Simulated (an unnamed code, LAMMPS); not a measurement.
# A ladder of settings on glassy 60SiO2-7Al2O3-17Li2O-17SrO (mol %) (89 atoms), part 3 of 3

Aim: see how far forces, energy, pressure and gap of glassy 60SiO2-7Al2O3-17Li2O-17SrO (mol %) (89 atoms) move when the settings change, and what each change costs. A setting counts as converged where the r.m.s. difference of forces stays under 1 % of the r.m.s. force.

unnamed code; Kohn-Sham DFT, PBE, PAW (set soft_2), plane waves.

The cell: 18 Si, 4 Al, 10 Li, 5 Sr and 52 O. The quench rate of 50 K/ps is orders of magnitude faster than experiment. The starting topology of bonds comes from the classical model. Only the Γ point is sampled, in a cell whose shortest periodic width is 10 Å.

So far. Step 6 (Norm-conserving potentials (1240 eV)): Forces differ from the reference by 14 meV/Å r.m.s., 1.1 % of their size; the pressure by +0.026 GPa. It took 2 min and 13 cycles; the reference's time can't be set against it, since the two runs asked for unlike analyses. Step 7 (Cutoff 250 eV): Forces differ from the reference by 146 meV/Å r.m.s., 11 % of their size, far over a tolerance of 1 %; the energy by +1122 meV/atom, the pressure by +2.1 GPa and the gap by -0.10 eV.

**9. The reference in detail**

With the settings judged, the reference run is read for its physics.

Length of the force by element:

| element | coordination | atoms | mean length of the force (eV/Å) | spread | least | most |
| --- | --- | --- | --- | --- | --- | --- |
| Al | all | 4 | 1.92 | 0.646 | 1.27 | 2.84 |
| Li | all | 10 | 0.755 | 0.309 | 0.270 | 1.38 |
| O | all | 52 | 2.03 | 1.12 | 0.594 | 5.69 |
| Si | all | 18 | 2.54 | 0.864 | 0.989 | 4.19 |
| Sr | all | 5 | 0.806 | 0.352 | 0.397 | 1.25 |

Löwdin charges by element (they lack the spilled electrons, 0.069 e an atom on average):

| element | coordination | atoms | mean charge (e) | spread | least | most |
| --- | --- | --- | --- | --- | --- | --- |
| Al | all | 4 | 1.29 | 0.0272 | 1.25 | 1.33 |
| Li | all | 10 | 0.773 | 0.0311 | 0.715 | 0.814 |
| O | all | 52 | -0.894 | 0.107 | -1.32 | -0.775 |
| Si | all | 18 | 1.71 | 0.0396 | 1.60 | 1.76 |
| Sr | all | 5 | 1.81 | 0.0226 | 1.79 | 1.85 |

States in the cell by windows of 1 eV, zero at the Fermi level; the larger projections on atomic orbitals stand beside the total:

| from (eV) | to (eV) | total | O p | Si p |
| --- | --- | --- | --- | --- |
| -14 | -12 | 0.0 | 0.0 | 0.0 |
| -12 | -11 | 0.1 | 0.1 | 0.0 |
| -11 | -10 | 5.8 | 3.9 | 0.3 |
| -10 | -9 | 8.2 | 5.6 | 0.6 |
| -9 | -8 | 11.9 | 8.5 | 1.3 |
| -8 | -7 | 21.0 | 15.9 | 3.1 |
| -7 | -6 | 18.3 | 14.1 | 2.5 |
| -6 | -5 | 31.9 | 25.9 | 2.8 |
| -5 | -4 | 46.9 | 40.4 | 2.5 |
| -4 | -3 | 55.9 | 50.9 | 1.6 |
| -3 | -2 | 55.4 | 52.1 | 1.0 |
| -2 | -1 | 38.6 | 36.6 | 0.6 |
| -1 | 0 | 16.9 | 15.9 | 0.1 |
| 0 | 1 | 1.2 | 1.2 | 0.0 |
| 1 | 2 | 0.0 | 0.0 | 0.0 |
| 2 | 3 | 1.8 | 0.1 | 0.0 |
| 3 | 4 | 1.4 | 0.1 | 0.0 |
| 4 | 5 | 10.3 | 0.7 | 0.9 |

With fixed occupations the program's Fermi level is the highest filled level; weight inside the gap is the broadening of levels at its edges.

Between -26 and -14 eV lie 134 more states.

The stored curve holds about 446 of the 476 electrons; the rest, give or take the few that broadening carries across the Fermi level, lie in deeper levels below its range.

The levels nearest the highest filled one (over half full), pooled over k-points and spins:

| level less the highest filled one (eV) | occupation |
| --- | --- |
| -0.632 | 2 |
| -0.569 | 2 |
| -0.476 | 2 |
| -0.325 | 2 |
| -0.144 | 2 |
| 0 | 2 |
| 2.90 | 0 |
| 3.97 | 0 |
| 4.43 | 0 |
| 4.46 | 0 |
| 4.71 | 0 |
| 4.92 | 0 |

Electrostatic potential energy in the bc plane at fractional x = 0.602, with atoms of Si and Li and Sr and O within 0.2 Å of it. With pseudopotentials it is smooth inside the atoms' cores, unlike the true potential.

Ten even steps from '0' (-42 eV) to '9' (11 eV), each cell a mean:
```
86101589999899999999999999999
87545789999999999999999999999
98888899999999999999999999999
99999999999999999987899999999
99999888999998899854689999999
99999888899972269742479999999
99999888889951049865789999988
79999988889985589988999999854
79999999999999999999999987644
99999988999999877789999974347
99999634899998620158999975457
99999512799987300017899987678
99998756899997300027899972149
99986213799998631258999971039
99983000478899877789999996579
99984001564699998899999999999
89987545776899998888999998657
89999888999999987656899997424
89999999999999985102689998556
99999999998898675101689999888
99999987887773126535789999999
98888731375552027878878999999
87656610265566679999999999999
86202655787788999999999999999
```
Columns run along b (10.4 Å; values clipped at the 3rd and 97th percentile), rows up along c (10.4 Å). Atoms in or near the plane, at fractional coordinates: Si at (0.21, 0.37), Li at (0.66, 0.77), Li at (0.93, 0.26), Sr at (0.56, 0.49), O at (0.90, 0.44), O at (0.48, 0.73).

Valence density in the bc plane at fractional x = 0.602, with atoms of Si and Li and Sr and O within 0.2 Å of it. It is the smooth field of the valence electrons, not physical close to the nuclei.

Ten steps, logarithmic in the rise over the least value, from '0' (0.0 e/Å³) to '9' (6.3 e/Å³), each cell a mean:
```
34443443321111100000001110012
34553221111100000000001111001
24443110000000000000001111001
12221100000112211011001111000
11110000001245542268511111001
21000111112468974389721111122
43100111112479975346421112456
64200111112357763211233323578
63111222211234432211234334677
42112455421112344432233333455
21124788631012577753222234443
21124798631013687874111246653
21124676531113687874101368985
21123444433322467652101369985
21123223556532234321101257764
11234324577642111222110124432
11234333467642112333210012564
11123222334321112344321003897
10111111112222333344321001574
10001122211245665333332110111
21112356533368986433454311112
33223689854468986323555321123
44334699864346764212444311124
34334577643223321001222111123
```
Columns run along b (10.4 Å), rows up along c (10.4 Å). Atoms in or near the plane, at fractional coordinates: Si at (0.21, 0.37), Li at (0.66, 0.77), Li at (0.93, 0.26), Sr at (0.56, 0.49), O at (0.90, 0.44), O at (0.48, 0.73).

Mean Löwdin charges: Al +1.29, Li +0.77, O -0.89, Si +1.71, Sr +1.81 e (they miss 1.3 % of the electrons, so they add up to more than the cell's charge).

**10. Structure statistics**

These statistics describe the geometry on which the runs were made.

Density 2.88 g/cm³, 12.64 Å³ an atom.

Pair distribution functions g(r), in bins of 0.2 Å:

| r (Å) | total | O-O | O-Si | O-Li | O-Sr | O-Al | Si-Si |
| --- | --- | --- | --- | --- | --- | --- | --- |
| 1.40 | 0.05 | 0.00 | 0.22 | 0.00 | 0.00 | 0.00 | 0.00 |
| 1.60 | 3.01 | 0.00 | 12.55 | 0.00 | 0.00 | 0.81 | 0.00 |
| 1.80 | 0.72 | 0.00 | 0.48 | 0.49 | 0.00 | 10.35 | 0.00 |
| 2.00 | 0.49 | 0.00 | 0.00 | 3.74 | 0.00 | 0.00 | 0.00 |
| 2.20 | 0.36 | 0.00 | 0.00 | 2.56 | 0.00 | 0.00 | 0.00 |
| 2.40 | 0.31 | 0.33 | 0.00 | 0.60 | 1.74 | 0.00 | 0.00 |
| 2.60 | 1.69 | 3.96 | 0.00 | 0.39 | 3.29 | 0.00 | 0.00 |
| 2.80 | 0.96 | 1.84 | 0.00 | 0.55 | 1.33 | 0.28 | 0.00 |
| 3.00 | 0.83 | 0.81 | 0.10 | 0.47 | 1.13 | 0.00 | 2.73 |
| 3.20 | 1.15 | 1.03 | 0.75 | 0.76 | 0.49 | 0.85 | 3.86 |
| 3.40 | 1.08 | 1.07 | 1.11 | 1.04 | 0.45 | 0.94 | 0.00 |
| 3.60 | 1.13 | 1.05 | 1.44 | 0.85 | 0.93 | 1.15 | 0.42 |
| 3.80 | 0.95 | 0.52 | 1.52 | 1.08 | 0.85 | 1.17 | 0.55 |
| 4.00 | 1.10 | 0.64 | 1.92 | 1.02 | 0.75 | 2.00 | 1.22 |
| 4.20 | 1.07 | 0.69 | 1.52 | 1.60 | 0.79 | 1.57 | 1.08 |
| 4.40 | 1.03 | 0.81 | 1.22 | 1.69 | 0.71 | 1.23 | 1.12 |
| 4.60 | 0.97 | 0.86 | 0.88 | 1.05 | 1.23 | 1.22 | 1.44 |
| 4.80 | 1.03 | 1.19 | 0.90 | 0.68 | 1.85 | 0.84 | 1.55 |
| 5.00 | 1.08 | 1.51 | 0.88 | 0.76 | 0.91 | 0.60 | 0.77 |

Bonds by pair of elements; cutoffs follow the first minimum of g(r), held within bounds set by covalent radii, and pairs that aren't listed don't count as bonded:

| pair A-B | cutoff (Å) | bonds | mean length (Å) | spread (Å) | shortest (Å) | B about A | A about B |
| --- | --- | --- | --- | --- | --- | --- | --- |
| O-Si | 2.08 | 72 | 1.62 | 0.046 | 1.49 | 1.39 | 4 |
| O-Li | 2.43 | 35 | 2.07 | 0.124 | 1.88 | 0.673 | 3.5 |
| O-Sr | 3.05 | 30 | 2.67 | 0.191 | 2.39 | 0.577 | 6 |
| O-Al | 2.23 | 16 | 1.76 | 0.05 | 1.64 | 0.308 | 4 |

The cutoff for O-Sr falls short of the minimum of g(r), so counts run low and odd coordinations can be artefacts.

How many atoms have how many bonded neighbours:

| element | mean | 2 | 3 | 4 | 5 | 6 | 7 |
| --- | --- | --- | --- | --- | --- | --- | --- |
| Al | 4 | 0 | 0 | 4 | 0 | 0 | 0 |
| Li | 3.5 | 0 | 5 | 5 | 0 | 0 | 0 |
| O | 2.94 | 17 | 23 | 10 | 2 | 0 | 0 |
| Si | 4 | 0 | 0 | 18 | 0 | 0 | 0 |
| Sr | 6 | 0 | 0 | 1 | 0 | 2 | 2 |

Oxygen atoms by the number of network formers (Si, P, Ge, B, Al, As, Ga) bound to them:

| network formers bound to O | O atoms | per cent |
| --- | --- | --- |
| 0 | 1 | 1.9 |
| 1 | 14 | 26.9 |
| 2 | 37 | 71.2 |

Network units: each former by its oxygen neighbours and how many of them bridge to another former:

| former | O neighbours | bridging O | atoms |
| --- | --- | --- | --- |
| Si | 4 | 2 | 4 |
| Si | 4 | 3 | 6 |
| Si | 4 | 4 | 8 |
| Al | 4 | 4 | 4 |

Rings of the network by King's shortest-path rule, up to 12 atoms, one path for each pair of neighbours; H, halogens, alkali and alkaline-earth atoms are left out, and the last column divides by all other atoms, bonded or not:

| ring size (atoms) | rings | per network atom |
| --- | --- | --- |
| 8 | 3 | 0.041 |
| 10 | 3 | 0.041 |
| 12 | 5 | 0.068 |

For some of the pairs, g(r) has its first main peak near 2.6 Å (O-O), 1.6 Å (O-Si), 2.0 Å (O-Li), 2.6 Å (O-Sr), 1.8 Å (O-Al) and 3.1 Å (Si-Si). 71 % of the oxygens bridge two formers (Si and Al) and 27 % are non-bridging; 2 % join none. The commonest Si unit has 4 oxygens, 4 of them shared with other formers (8 of 18 atoms). Rings of 12 atoms are the most common (45 % of those counted); sizes run from 8 to 12, where the search stops.

Local excerpt of 12 atoms (numbers count through the whole input) about O62, which bears the longest force; x, y, z are measured from there.

| atom | x | y | z | distance (Å) | bonds | Löwdin charge (e) | Fx | Fy | Fz (eV/Å) |
| --- | --- | --- | --- | --- | --- | --- | --- | --- | --- |
| O62 | 0.00 | 0.00 | 0.00 | 0.00 | 3 | -1.00 | -3.18 | 3.44 | -3.23 |
| Si2 | 0.83 | -0.76 | 0.98 | 1.49 | 4 | 1.73 | 1.30 | -0.70 | 2.24 |
| O47 | 2.36 | -0.32 | 0.62 | 2.46 | 3 | -0.83 | 1.44 | 0.49 | -1.05 |
| Sr34 | -0.87 | 2.38 | 0.36 | 2.56 | 6 | 1.81 | -0.12 | -0.98 | 0.77 |
| O68 | 0.82 | -2.31 | 0.74 | 2.56 | 2 | -0.80 | 1.03 | -1.11 | -0.89 |
| Sr33 | 1.82 | 1.22 | -1.34 | 2.57 | 7 | 1.79 | -0.09 | -0.56 | -1.06 |
| O53 | 0.61 | -0.28 | 2.51 | 2.60 | 2 | -0.78 | -0.57 | 0.79 | 2.03 |
| O69 | -2.73 | 0.48 | 1.36 | 3.09 | 4 | -0.95 | -0.23 | 1.02 | -0.23 |
| O38 | 1.20 | -1.25 | -2.83 | 3.32 | 3 | -0.82 | -1.86 | 1.49 | 0.74 |
| O46 | -1.27 | 0.05 | -3.07 | 3.32 | 2 | -0.79 | 0.30 | -0.23 | 1.00 |
| O77 | 1.69 | 2.69 | 0.95 | 3.32 | 4 | -1.00 | -1.68 | 0.61 | -3.63 |
| O79 | 0.02 | 2.76 | -2.01 | 3.42 | 4 | -1.03 | 1.52 | -0.51 | 3.54 |

The column of bonds counts only the pairs O-Si within 2.08 Å, O-Li within 2.43 Å, O-Sr within 3.05 Å, O-Al within 2.23 Å; other neighbours, such as metal atoms beside each other in a compound, aren't counted, and periodic images can show an atom twice.

**11. Results**

```
free energy per atom                             : -707.5397 eV/atom
pressure                                         : 5.189 GPa
r.m.s. force component                           : 1.279 eV/Å
gap (highest filled to lowest empty level) : 2.895 eV
wall time of the 5 DFT runs                      : 10 min
```

**Reading.** No finished run tests a higher cutoff or a denser k-mesh on its own, so convergence there is open. Of the numerical variants, cutoff 250 eV (11 %) lies over 1 %. Among the changes of functional, dispersion, potentials or spin set against this reference, functional PBE0 moves the forces most, by 171 meV/Å r.m.s. (13 %). The gap changes by +2.29 eV with PBE0.

The highest filled and lowest empty levels differ by 2.90 eV (at Γ alone); a semilocal functional tends to put such gaps too low. In a disordered cell it changes from sample to sample, and tail or defect levels can set it. 71 % of the oxygens bridge two formers (Si and Al) and 27 % are non-bridging; 2 % join none.

**Limits.** The force components of 1.3 eV/Å r.m.s. come partly from thermal motion and partly from the difference between the classical potential and DFT. The stress is far from hydrostatic: its diagonal is 6.2, 2.6, 6.8 GPa, compression counted positive. The pressure of 5.2 GPa is that of one thermal frame, in which the classical model's bond lengths enter as well as the volume, without the kinetic term.

Measured cost of this study's runs, whether or not they are used above (Sr5Li10Al4Si18O52, 89 atoms), on shared hosts:

| program | run | level | k-mesh | cutoff | hardware | wall time |
| --- | --- | --- | --- | --- | --- | --- |
| unnamed code | SCF and DOS | PBE | 1×1×1 | 420 eV | 4 threads of Arm Neoverse N1 | 33 s |
| unnamed code | SCF and DOS | PBE0 | 1×1×1 | 420 eV | 4 threads of Arm Neoverse N1 | 6.7 min |
| unnamed code | SCF and DOS | PBE+D3(BJ) | 1×1×1 | 420 eV | 4 threads of Arm Neoverse N1 | 29 s |
| unnamed code | SCF and DOS | PBE | 1×1×1 | 1240 eV | 4 threads of Arm Neoverse N1 | 2 min |
| unnamed code | SCF and DOS (altered settings) | PBE | 1×1×1 | 250 eV | 4 threads of Arm Neoverse N1 | 15 s |

[Logs are printed without paths, hosts, clocks, repeated set-up lines and the standing remarks that a program may print on its own settings, such as how far it seeks lower states.]

[Hosts, paths, dates, database ids (printed as entryN), source tags and the programs' standing remarks are cut or masked in the printed files.]
